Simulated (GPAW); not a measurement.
# Core-hole calculation of the O K edge in BaTiO3 (Pm-3m), part 2 of 3

Aim: the dependence of the O K near-edge features of BaTiO3 (Pm-3m) on volume.

GPAW 26.7.0; X-ray absorption from dipole matrix elements to empty bands, plane-wave PAW LDA.

So far. Step 2 (Ground state of the crystal): The mesh shows a gap of 1.69 eV, so the hole is first treated in a charged cell, without the excited electron.

## 4. Spectrum with FCH, O atom 3

The holes are 5.7 Å apart. In GPAW the data set carries the hole's charge, so charge=0 means a charged cell and charge=-1 a neutral one. The excited electron is left out and a uniform background balances the charge. After the field has converged, empty bands are computed with the density fixed and the dipole matrix elements are summed.

The absorber has 2 Ti at 2.00 Å (linear, site symmetry 4/mmm).

The input, xas.py:

```python
import numpy as np
from ase import Atoms
from ase.parallel import parprint, paropen
from gpaw import GPAW, PW, FermiDirac, Mixer, MixerDif, setup_paths
from gpaw.test import gen
setup_paths.insert(0, '.')
gen('O', name='fch1s', xcname='LDA', corehole=(1, 0, 1), write_xml=True)
from gpaw.mpi import world
world.barrier()

atoms = Atoms('Ba2Ti2O6',
    cell=[[4.006, 0, 4.006],
     [0, 4.006, 4.006],
     [0, -4.006, 4.006]],
    scaled_positions=[[0.5, 0.25, 0.75],
     [0.5, 0.75, 0.25],
     [0, 0, 0],
     [0, 0.5, 0.5],
     [0, 0.25, 0.25],
     [0, 0.75, 0.75],
     [0, 0.25, 0.75],
     [0, 0.75, 0.25],
     [0.5, 0.75, 0.75],
     [0.5, 0.25, 0.25]],
    pbc=True)
atoms.calc = calc = GPAW(legacy_gpaw=True, mode=PW(500), xc='LDA', setups={4: 'fch1s'},
    kpts={'size': (5, 5, 5), 'gamma': True}, occupations=FermiDirac(0.02),
    charge=0, mixer=Mixer(0.1, 5, 50), maxiter=150,
    convergence={'density': 0.0001}, txt='scf.txt')
energy = atoms.get_potential_energy() + calc.get_reference_energy()
ef = calc.get_fermi_level()
out = dict(energy=energy, fermi=ef, forces=atoms.get_forces().tolist())
parprint(f'all-electron energy {energy:.4f} eV, Fermi level {ef:.4f} eV')
ev = np.array([[calc.get_eigenvalues(k, s) for k in range(len(calc.get_ibz_k_points()))] for s in range(calc.get_number_of_spins())])
out['homo'], out['lumo'], out['counts'] = ev[ev < ef].max(), ev[ev > ef].min(), sorted(set((ev < ef).sum((0, 2)).tolist()))
out['filled'] = (ev[:, 0] < ef).sum(1).tolist()

from ase.units import Ha
from gpaw.xas import dipole_matrix_elements
nb = int(calc.get_number_of_electrons() / 2) + 90
top, nb = nb, nb + 8 + nb // 12
nscf = calc.fixed_density(kpts={'size': (6, 6, 6), 'gamma': True}, nbands=nb,
    convergence={'bands': top, 'eigenstates': 1e-5}, maxiter=60, txt='nscf.txt')
cell = atoms.cell.array
ops = [cell.T @ U.T @ np.linalg.inv(cell.T) for U in nscf.wfs.kd.symmetry.op_scc]
filled = [40]  # bands filled in the ground state, by spin
E = np.arange(-6, 34, 0.1)
fwhm = np.interp(E, [4, 25], [0.9, 3.5])
Y, X, zero, highest = 0, 0, 1e9, 1e9
for spin in range(nscf.get_number_of_spins()):
    wfs = nscf.wfs
    A = dipole_matrix_elements(wfs.setups[4])
    eps = np.zeros((wfs.kd.nibzkpts, nb))
    d = np.zeros((3, A.shape[1], wfs.kd.nibzkpts, nb), complex)
    for kpt in wfs.kpt_u:
        if kpt.s == spin and 4 in kpt.P_ani:
            eps[kpt.k] = kpt.eps_n * Ha
            d[:, :, kpt.k] = (kpt.weight * wfs.nspins / 2) ** 0.5 * np.inner(A, kpt.P_ani[4])
    world.sum(eps)
    world.sum(d)
    T = np.einsum('amkn,bmkn->abkn', d, d.conj()).real
    T = sum(np.einsum('ai,ijkn,bj->abkn', R, T, R) for R in ops) / len(ops)
    empty = np.ones_like(eps, bool) & (np.arange(nb) >= filled[spin])
    zero, highest = min(zero, eps[empty].min()), min(highest, eps[:, top - 1].min())
    lines = [(eps, T, empty)] if spin == 0 else lines + [(eps, T, empty)]
for eps, T, empty in lines:
    f = np.einsum('aakn->akn', T).reshape(3, -1)
    x = eps.ravel() - zero
    w = np.interp(x, E, fwhm) / 2.35482
    g = np.exp(-0.5 * ((E[:, None] - x) / w) ** 2) / (w * (2 * np.pi) ** 0.5)
    Y = Y + (f * empty.ravel()) @ g.T
    X = X + (f * ~empty.ravel()) @ g.T
out.update(E=E.round(2).tolist(), xas=Y.tolist(), xes=X.tolist(), zero=zero, valid=highest - zero, nk=len(eps), nb=nb)
for i in range(0, len(E), 10):
    parprint(f'{E[i]:7.2f}', *(f'{v:10.3e}' for v in Y[:, i]))
import json
with paropen('out.json', 'w') as f:
    json.dump(out, f)
```

Launch:

```bash
$ OMP_NUM_THREADS=1 mpirun -n 2 gpaw python xas.py
```

Numbers of over 12 decimals in the logs are rounded to 6 here.

The program printed:

```text
Input parameters:
  convergence: {density: 0.0001}
  kpts: {gamma: True,
         size: (5, 5, 5)}
  maxiter: 150
  mixer: {backend: pulay,
          beta: 0.1,
          method: separate,
          nmaxold: 5,
          weight: 50}
  mode: {ecut: 500.0,
         name: pw}
  occupations: {fixmagmom: False,
                name: fermi-dirac,
                width: 0.02}
  setups: {4: fch1s}

Initialize ...

[... PAW data sets ...]

Reference energy: -500180.226908  # eV

Spin-paired calculation

[... convergence settings ...]
Symmetries present (total): 8
  [... symmetry matrices ...]

125 k-points: 5 x 5 x 5 Monkhorst-Pack grid
18 k-points in the irreducible part of the Brillouin zone
       k-points in crystal coordinates                weights
   0:     0.00000000    0.00000000    0.00000000          1/125
   1:     0.20000000    0.00000000    0.00000000          4/125
   2:     0.20000000    0.20000000   -0.20000000          4/125
   3:     0.20000000    0.20000000    0.00000000          8/125
   4:     0.20000000    0.20000000    0.20000000          2/125
   5:     0.40000000   -0.20000000   -0.20000000          8/125
   6:     0.40000000    0.00000000   -0.40000000         16/125
   7:     0.40000000    0.00000000   -0.20000000          8/125
   8:     0.40000000    0.00000000    0.00000000          4/125
   9:     0.40000000    0.20000000   -0.40000000          8/125
          ...
  17:     0.40000000    0.40000000    0.40000000          2/125

Wave functions: Plane wave expansion
  Cutoff energy: 500.000 eV
  Number of coefficients (min, max): 3244, 3287
  Pulay-stress correction: 0.000000 eV/Ang^3 (de/decut=0.000000)
  Using FFTW library
  Wavefunction extrapolation:
    Improved wavefunction reuse through dual PAW basis

Occupation numbers: Fermi-Dirac:
  width: 0.0200  # eV

Eigensolver
   Davidson(niter=2)

Densities:
  Coarse grid: 30*30*30 grid
  Fine grid: 60*60*60 grid
  Total Charge: 1.000000

Density mixing:
  Method: separate
  Backend: pulay
  Linear mixing parameter: 0.1
  old densities: 5
  Width of damping distribution: 1.1
  Damping of long wavelength oscillations: 50

[... Hamiltonian set-up ...]
Number of atoms: 10
Number of atomic orbitals: 60
Number of bands in calculation: 52
Number of valence electrons: 80
Bands to converge: occupied

... initialized

Initializing position-dependent things.

Density initialized from atomic densities
Creating initial wave functions:
  52 bands from LCAO basis set

              O
               Ba
        O

          O Ba
        Ti    O
       O

        O

        Ti

Atomic positions and initial magnetic moments

Positions:
   0 Ba     2.003000   -2.003000    6.009000    ( 0.0000,  0.0000,  0.0000)
   1 Ba     2.003000    2.003000    6.009000    ( 0.0000,  0.0000,  0.0000)
   2 Ti     0.000000    0.000000    0.000000    ( 0.0000,  0.0000,  0.0000)
   3 Ti     0.000000    0.000000    4.006000    ( 0.0000,  0.0000,  0.0000)
   4 O      0.000000    0.000000    2.003000    ( 0.0000,  0.0000,  0.0000)
   5 O      0.000000    0.000000    6.009000    ( 0.0000,  0.0000,  0.0000)
   6 O      0.000000   -2.003000    4.006000    ( 0.0000,  0.0000,  0.0000)
   7 O      0.000000    2.003000    4.006000    ( 0.0000,  0.0000,  0.0000)
   8 O      2.003000    0.000000    8.012000    ( 0.0000,  0.0000,  0.0000)
   9 O      2.003000    0.000000    4.006000    ( 0.0000,  0.0000,  0.0000)

Unit cell:
           periodic     x           y           z      points  spacing
  1. axis:    yes    4.006000    0.000000    4.006000    30     0.1335
  2. axis:    yes    0.000000    4.006000    4.006000    30     0.1542
  3. axis:    yes    0.000000   -4.006000    4.006000    30     0.1542

  Lengths:   5.665340   5.665340   5.665340
  Angles:   90.000000  60.000000  60.000000

Effective grid spacing dv^(1/3) = 0.1682

iter:   1  -127.222416
iter:   2  -119.297269   -0.82  -0.93
iter:   3  -112.589434   -0.77  -1.06
iter:   4  -112.147697   -1.77  -1.37
iter:   5  -111.527158   -1.19  -1.38
iter:   6  -111.339867   -1.89  -1.56
iter:   7  -111.226868   -2.40  -1.87
iter:   8  -111.219325   -2.99  -2.24
iter:   9  -111.213382c  -3.58  -2.43
iter:  10  -111.212664c  -4.63  -2.69
iter:  11  -111.211573c  -4.31  -2.80
iter:  12  -111.211518c  -5.31  -3.17
iter:  13  -111.211504c  -5.30  -3.37
iter:  14  -111.211489c  -6.29  -3.50
iter:  15  -111.211464c  -5.72  -3.66
iter:  16  -111.211463c  -7.05  -3.98
iter:  17  -111.211460c  -7.48c -4.03c

Converged after 17 iterations.

Dipole moment: (0.000000, 0.000000, -0.493313) |e|*Ang

Energy contributions relative to reference atoms: (reference = -500180.226908)

Kinetic:        +34.943135
Potential:      -66.864658
External:        +0.000000
XC:             -79.604954
Entropy (-ST):   -0.000000
Local:           +0.315015
SIC:             +0.000000
--------------------------
Free energy:   -111.211460
Extrapolated:  -111.211460

Showing only first 2 kpts
 Kpt  Band  Eigenvalues  Occupancy
  0    38      7.30006    2.00000
  0    39      7.40003    2.00000
  0    40      8.76574    0.00000
  0    41      8.76577    0.00000

  1    38      7.03849    2.00000
  1    39      7.18328    2.00000
  1    40      8.81291    0.00000
[...]
Fermi level: 7.94725

Gap: 1.366 eV
Transition (v -> c):
  (s=0, k=0, n=39, [0.00, 0.00, 0.00]) -> (s=0, k=0, n=40, [0.00, 0.00, 0.00])
No difference between direct/indirect transitions

Forces in eV/Ang:
  0 Ba    0.00000    0.00000    0.00000
  1 Ba    0.00000    0.00000    0.00000
  2 Ti    0.00000    0.00000   -3.64019
  3 Ti    0.00000    0.00000    3.64019
  4 O     0.00000    0.00000    0.00000
  5 O    -0.00000    0.00000    0.00000
  6 O    -0.00000    0.00000   -0.00000
  7 O    -0.00000   -0.00000   -0.00000
  8 O     0.00000    0.00000   -0.00000
  9 O    -0.00000    0.00000   -0.00000
Scalar-relativistic atomic LDA calculation for O (Oxygen, Z=8)
Core hole in 1s state (1s occupation: 1.0)
300 radial gridpoints.
|------------------------------------------------|
|------------------------------------------------|
[... the atom generator's iteration count ...]

Energy contributions:
-------------------------
Kinetic:      +54.046737
XC:            -5.876031
Potential:   -102.458324
-------------------------
Total:        -54.287618

state      eigenvalue         ekin         rmax
-----------------------------------------------
1s^1.0 :   -21.731873    30.611423        0.127
2s^2.0 :    -1.594915     4.066245        0.801
2p^4.0 :    -1.067100     3.825706        0.682
-----------------------------------------------
(units: Bohr and Hartree)

Generating PAW setup
Kinetic energy of the core from tauc = 30.636371
Cutoffs:
rc(s)=1.300
rc(p)=1.130
rc(d)=1.170
rc(vbar)=1.300
rc(comp)=1.260
rc(nct)=1.300

Kinetic energy of the core states: 30.611423
Charge: 1.0
Core electrons: 1.0
Valence electrons: 6.0
Pseudo-core charge: 0.000198
Shape function alpha=6.299
Pseudo-electron charge 5.280306
state    eigenvalue         norm
--------------------------------
2s(2) :    -1.594915     1.065643
*s    :    -0.594915
2p(4) :    -1.067100     0.787205
*p    :    -0.067100
*d    :     0.000000
--------------------------------

Diagonalizing with gridspacing h=0.050

state   all-electron     PAW
-------------------------------
2s:      -1.594915    -1.596334
2p:      -1.067100    -1.073375
*d:                   -0.060686
*f:                   -0.013559
-------------------------------
all-electron energy -500291.4384 eV, Fermi level 7.9472 eV
[...]
31.00  7.484e-05  7.484e-05  4.739e-05
  32.00  7.249e-05  7.249e-05  6.391e-05
  33.00  6.351e-05  6.351e-05  8.991e-05
```

Elapsed: 2.9 min, on 2 MPI ranks of Arm Neoverse V2, shared host; peak memory 0.48 GiB.

The O K spectrum, O atom 3, full core hole (charged cell) (energy from the lowest empty level; intensity scaled to a mean of 1 over the first 20 eV):

| E (eV) | intensity |
| --- | --- |
| -2.00 | 0.00 |
| -1.25 | 0.00 |
| -0.50 | 0.01 |
| 0.25 | 0.18 |
| 1.00 | 1.00 |
| 1.75 | 1.04 |
| 2.50 | 0.62 |
| 3.25 | 0.80 |
| 4.00 | 0.78 |
| 4.75 | 1.35 |
| 5.50 | 1.56 |
| 6.25 | 1.47 |
| 7.00 | 1.53 |
| 7.75 | 0.98 |
| 8.50 | 0.41 |
| 9.25 | 0.29 |
| 10.00 | 0.47 |
| 10.75 | 0.86 |
| 11.50 | 1.33 |
| 12.25 | 1.64 |
| 13.00 | 1.61 |
| 13.75 | 1.39 |
| 14.50 | 1.27 |
| 15.25 | 1.20 |
| 16.00 | 1.06 |
| 16.75 | 0.90 |
| 17.50 | 0.83 |
| 18.25 | 0.80 |
| 19.00 | 0.72 |
| 19.75 | 0.59 |
| 20.50 | 0.47 |
| 21.25 | 0.42 |
| 22.00 | 0.42 |
| 22.75 | 0.44 |
| 23.50 | 0.45 |
| 24.25 | 0.47 |
| 25.00 | 0.50 |
| 25.75 | 0.54 |
| 26.50 | 0.60 |
| 27.25 | 0.67 |
| 28.00 | 0.75 |
| 28.75 | 0.84 |
| 29.50 | 0.92 |
| 30.25 | 0.99 |
| 31.00 | 1.05 |
| 31.75 | 1.10 |

Main maxima below 24 eV (height): 1.4 eV (1.26), 3.1 eV (0.81), 5.3 eV (1.58), 6.8 eV (1.56) and 12.5 eV (1.67). A K edge sees empty p states; the first features are O p mixed into the empty d states of the Ti neighbours, and the broad ones above probably into the cations' higher empty bands.

The hole costs E(hole) − E(ground) = 524.26 eV, and the lowest empty level of the hole cell on the spectrum's mesh lies at 8.77 eV, which puts the zero at 533.02 eV. One term is added: -8.83 eV, since the hole is spin-paired here and a spin-polarised one costs that much less in the free atom (computed apart). The photon energy is then 524.19 eV. The functional and the charged cell's background leave an error in such absolute values: in the free atom LDA prices this hole 4.1 eV below PBE (computed apart), and PBE is itself good to a few eV.

## 5. Supercell without a hole, the energy reference

The cell changes for the next run, so it gets a reference energy of its own.

The cell differs from the one that the last finished run ended in (a 5.665 → 5.550 Å, b 5.665 → 5.550 Å, c 5.665 → 5.550 Å).

The input, scf.py:

```python
import numpy as np
from ase import Atoms
from ase.parallel import parprint, paropen
from gpaw import GPAW, PW, FermiDirac, Mixer, MixerDif, setup_paths
from gpaw.test import gen
setup_paths.insert(0, '.')
gen('O', name='nch1s', xcname='LDA', corehole=(1, 0, 0), write_xml=True)
from gpaw.mpi import world
world.barrier()

atoms = Atoms('Ba2Ti2O6',
    cell=[[3.92422195, 0, 3.92422195],
     [0, 3.92422195, 3.92422195],
     [0, -3.92422195, 3.92422195]],
    scaled_positions=[[0.5, 0.25, 0.75],
     [0.5, 0.75, 0.25],
     [0, 0, 0],
     [0, 0.5, 0.5],
     [0, 0.25, 0.25],
     [0, 0.75, 0.75],
     [0, 0.25, 0.75],
     [0, 0.75, 0.25],
     [0.5, 0.75, 0.75],
     [0.5, 0.25, 0.25]],
    pbc=True)
atoms.calc = calc = GPAW(legacy_gpaw=True, mode=PW(500), xc='LDA', setups={4: 'nch1s'},
    kpts={'size': (5, 5, 5), 'gamma': True}, occupations=FermiDirac(0.02),
    charge=0, mixer=Mixer(0.1, 5, 50), maxiter=150,
    convergence={'density': 0.0001}, txt='scf.txt')
energy = atoms.get_potential_energy() + calc.get_reference_energy()
ef = calc.get_fermi_level()
out = dict(energy=energy, fermi=ef, forces=atoms.get_forces().tolist())
parprint(f'all-electron energy {energy:.4f} eV, Fermi level {ef:.4f} eV')
ev = np.array([[calc.get_eigenvalues(k, s) for k in range(len(calc.get_ibz_k_points()))] for s in range(calc.get_number_of_spins())])
out['homo'], out['lumo'], out['counts'] = ev[ev < ef].max(), ev[ev > ef].min(), sorted(set((ev < ef).sum((0, 2)).tolist()))
out['filled'] = (ev[:, 0] < ef).sum(1).tolist()
import json
with paropen('out.json', 'w') as f:
    json.dump(out, f)
```

Launch:

```bash
$ OMP_NUM_THREADS=1 mpirun -n 2 gpaw python scf.py
```

The program printed:

```text
Input parameters:
  convergence: {density: 0.0001}
  kpts: {gamma: True,
         size: (5, 5, 5)}
  maxiter: 150
  mixer: {backend: pulay,
          beta: 0.1,
          method: separate,
          nmaxold: 5,
          weight: 50}
  mode: {ecut: 500.0,
         name: pw}
  occupations: {fixmagmom: False,
                name: fermi-dirac,
                width: 0.02}
  setups: {4: nch1s}

Initialize ...

[...]
2s(2) :    -0.872866     1.079797
*s    :     0.127134
2p(4) :    -0.337925     0.876472
*p    :     0.662075
*d    :     0.000000
--------------------------------

Diagonalizing with gridspacing h=0.050

state   all-electron     PAW
-------------------------------
2s:      -0.872866    -0.873954
2p:      -0.337925    -0.341740
*d:                    0.050276
*f:                    0.077289
-------------------------------
all-electron energy -500815.7855 eV, Fermi level 8.8047 eV
[key lines of the parts left out:]
Converged after 17 iterations.
Dipole moment: (-0.000000, -0.000000, -0.000000) |e|*Ang
Free energy:    -84.891878
Fermi level: 8.80469
```

It took 40 s on 2 MPI ranks; peak memory 0.28 GiB; 81 s of CPU time.

Reference energy: -500815.785 eV with the cores included.

## 6. Spectrum with FCH, O atom 3

Shorter bonds are expected to push antibonding states and scattering resonances up, and longer ones down; the cell is scaled to test that.

Changed against the first core-hole run: volume scale from 1 to 0.94.

xas.py: that of step 4 with these lines changed.

```diff
@@ -11,5 +11,5 @@
 atoms = Atoms('Ba2Ti2O6',
-    cell=[[4.006, 0, 4.006],
-     [0, 4.006, 4.006],
-     [0, -4.006, 4.006]],
+    cell=[[3.92422195, 0, 3.92422195],
+     [0, 3.92422195, 3.92422195],
+     [0, -3.92422195, 3.92422195]],
     scaled_positions=[[0.5, 0.25, 0.75],
@@ -39,3 +39,3 @@
 from gpaw.xas import dipole_matrix_elements
-nb = int(calc.get_number_of_electrons() / 2) + 90
+nb = int(calc.get_number_of_electrons() / 2) + 85
 top, nb = nb, nb + 8 + nb // 12
```

Launch:

```bash
$ OMP_NUM_THREADS=1 mpirun -n 2 gpaw python xas.py
```

The program printed:

```text
Input parameters:
  convergence: {density: 0.0001}
  kpts: {gamma: True,
         size: (5, 5, 5)}
  maxiter: 150
  mixer: {backend: pulay,
          beta: 0.1,
          method: separate,
          nmaxold: 5,
          weight: 50}
  mode: {ecut: 500.0,
         name: pw}
  occupations: {fixmagmom: False,
                name: fermi-dirac,
                width: 0.02}
  setups: {4: fch1s}

Initialize ...

[...]
*p    :    -0.067100
*d    :     0.000000
--------------------------------

Diagonalizing with gridspacing h=0.050

state   all-electron     PAW
-------------------------------
2s:      -1.594915    -1.596334
2p:      -1.067100    -1.073375
*d:                   -0.060686
*f:                   -0.013559
-------------------------------
all-electron energy -500292.2727 eV, Fermi level 8.7512 eV
[...]
32.00  7.540e-05  7.540e-05  4.291e-05
  33.00  7.421e-05  7.421e-05  5.728e-05
[key lines of the parts left out:]
Converged after 18 iterations.
Dipole moment: (-0.000000, -0.000000, -0.482897) |e|*Ang
Free energy:   -112.045802
Fermi level: 8.75117
```

Wall time 2.7 min (2 MPI ranks); peak memory 0.45 GiB.

| E (eV) | first run | this run |
| --- | --- | --- |
| -2.0 | 0.00 | 0.00 |
| -1.0 | 0.00 | 0.00 |
| 0.0 | 0.07 | 0.06 |
| 1.0 | 1.00 | 0.81 |
| 2.0 | 0.80 | 0.96 |
| 3.0 | 0.80 | 0.60 |
| 4.0 | 0.78 | 0.75 |
| 5.0 | 1.50 | 1.35 |
| 6.0 | 1.45 | 1.73 |
| 7.0 | 1.53 | 1.51 |
| 8.0 | 0.75 | 0.98 |
| 9.0 | 0.29 | 0.32 |
| 10.0 | 0.47 | 0.31 |
| 11.0 | 1.02 | 0.69 |
| 12.0 | 1.57 | 1.26 |
| 13.0 | 1.61 | 1.57 |
| 14.0 | 1.34 | 1.44 |
| 15.0 | 1.23 | 1.28 |
| 16.0 | 1.06 | 1.23 |
| 17.0 | 0.87 | 1.08 |
| 18.0 | 0.81 | 0.89 |
| 19.0 | 0.72 | 0.78 |
| 20.0 | 0.54 | 0.63 |
| 21.0 | 0.43 | 0.46 |
| 22.0 | 0.42 | 0.39 |
| 23.0 | 0.44 | 0.40 |
| 24.0 | 0.46 | 0.42 |
| 25.0 | 0.50 | 0.44 |
| 26.0 | 0.56 | 0.48 |
| 27.0 | 0.65 | 0.54 |
| 28.0 | 0.75 | 0.62 |
| 29.0 | 0.86 | 0.73 |
| 30.0 | 0.97 | 0.84 |
| 31.0 | 1.05 | 0.93 |
| 32.0 | 1.11 | 1.01 |

The scaled spectrum changes by 15 % r.m.s. Another feature, at 5.7 eV (1.80), becomes the highest below 16 eV; the one at 12.5 eV (1.67) is now at 13.1 eV (1.58).

The photon energy of the zero moves by +0.11 eV.

## 7. Reference energy of the supercell

The cell changes for the next run, so it gets a reference energy of its own.

The cell differs from the one that the last finished run ended in (a 5.550 → 5.608 Å, b 5.550 → 5.608 Å, c 5.550 → 5.608 Å).

scf.py: that of step 5 with these lines changed.

```diff
@@ -11,5 +11,5 @@
 atoms = Atoms('Ba2Ti2O6',
-    cell=[[3.92422195, 0, 3.92422195],
-     [0, 3.92422195, 3.92422195],
-     [0, -3.92422195, 3.92422195]],
+    cell=[[3.96553259, 0, 3.96553259],
+     [0, 3.96553259, 3.96553259],
+     [0, -3.96553259, 3.96553259]],
     scaled_positions=[[0.5, 0.25, 0.75],
```

Launch:

```bash
$ OMP_NUM_THREADS=1 mpirun -n 2 gpaw python scf.py
```

The program printed:

```text
Input parameters:
  convergence: {density: 0.0001}
  kpts: {gamma: True,
         size: (5, 5, 5)}
  maxiter: 150
  mixer: {backend: pulay,
          beta: 0.1,
          method: separate,
          nmaxold: 5,
          weight: 50}
  mode: {ecut: 500.0,
         name: pw}
  occupations: {fixmagmom: False,
                name: fermi-dirac,
                width: 0.02}
  setups: {4: nch1s}

Initialize ...

[...]
2s(2) :    -0.872866     1.079797
*s    :     0.127134
2p(4) :    -0.337925     0.876472
*p    :     0.662075
*d    :     0.000000
--------------------------------

Diagonalizing with gridspacing h=0.050

state   all-electron     PAW
-------------------------------
2s:      -0.872866    -0.873954
2p:      -0.337925    -0.341740
*d:                    0.050276
*f:                    0.077289
-------------------------------
all-electron energy -500815.8138 eV, Fermi level 8.4667 eV
[key lines of the parts left out:]
Converged after 18 iterations.
Dipole moment: (-0.000000, 0.000000, 0.000000) |e|*Ang
Free energy:    -84.920134
Fermi level: 8.46670
```

Elapsed: 43 s, on 2 MPI ranks; peak memory 0.27 GiB; 87 s of CPU time.

Reference energy: -500815.814 eV with the cores included.

[end of part 2 of 3]

[Banner, clock and machine lines of the logs are left out without a mark of their own.]

[Logs are printed without paths, hosts, clocks, repeated set-up lines and the standing remarks that a program may print on its own settings, such as how far it seeks lower states.]

[Hosts, paths, dates, database ids (printed as entryN), source tags and the programs' standing remarks are cut or masked in the printed files.]

[Lists of maxima count a maximum above −3 eV only where it reaches 4 % of the highest in the window and stands out from its surroundings by 2 % of it (1.5 % where it reaches 55 %); shoulders and weaker maxima are passed over, and of the rest the first, up to two pre-edge ones and the few strongest are named.]
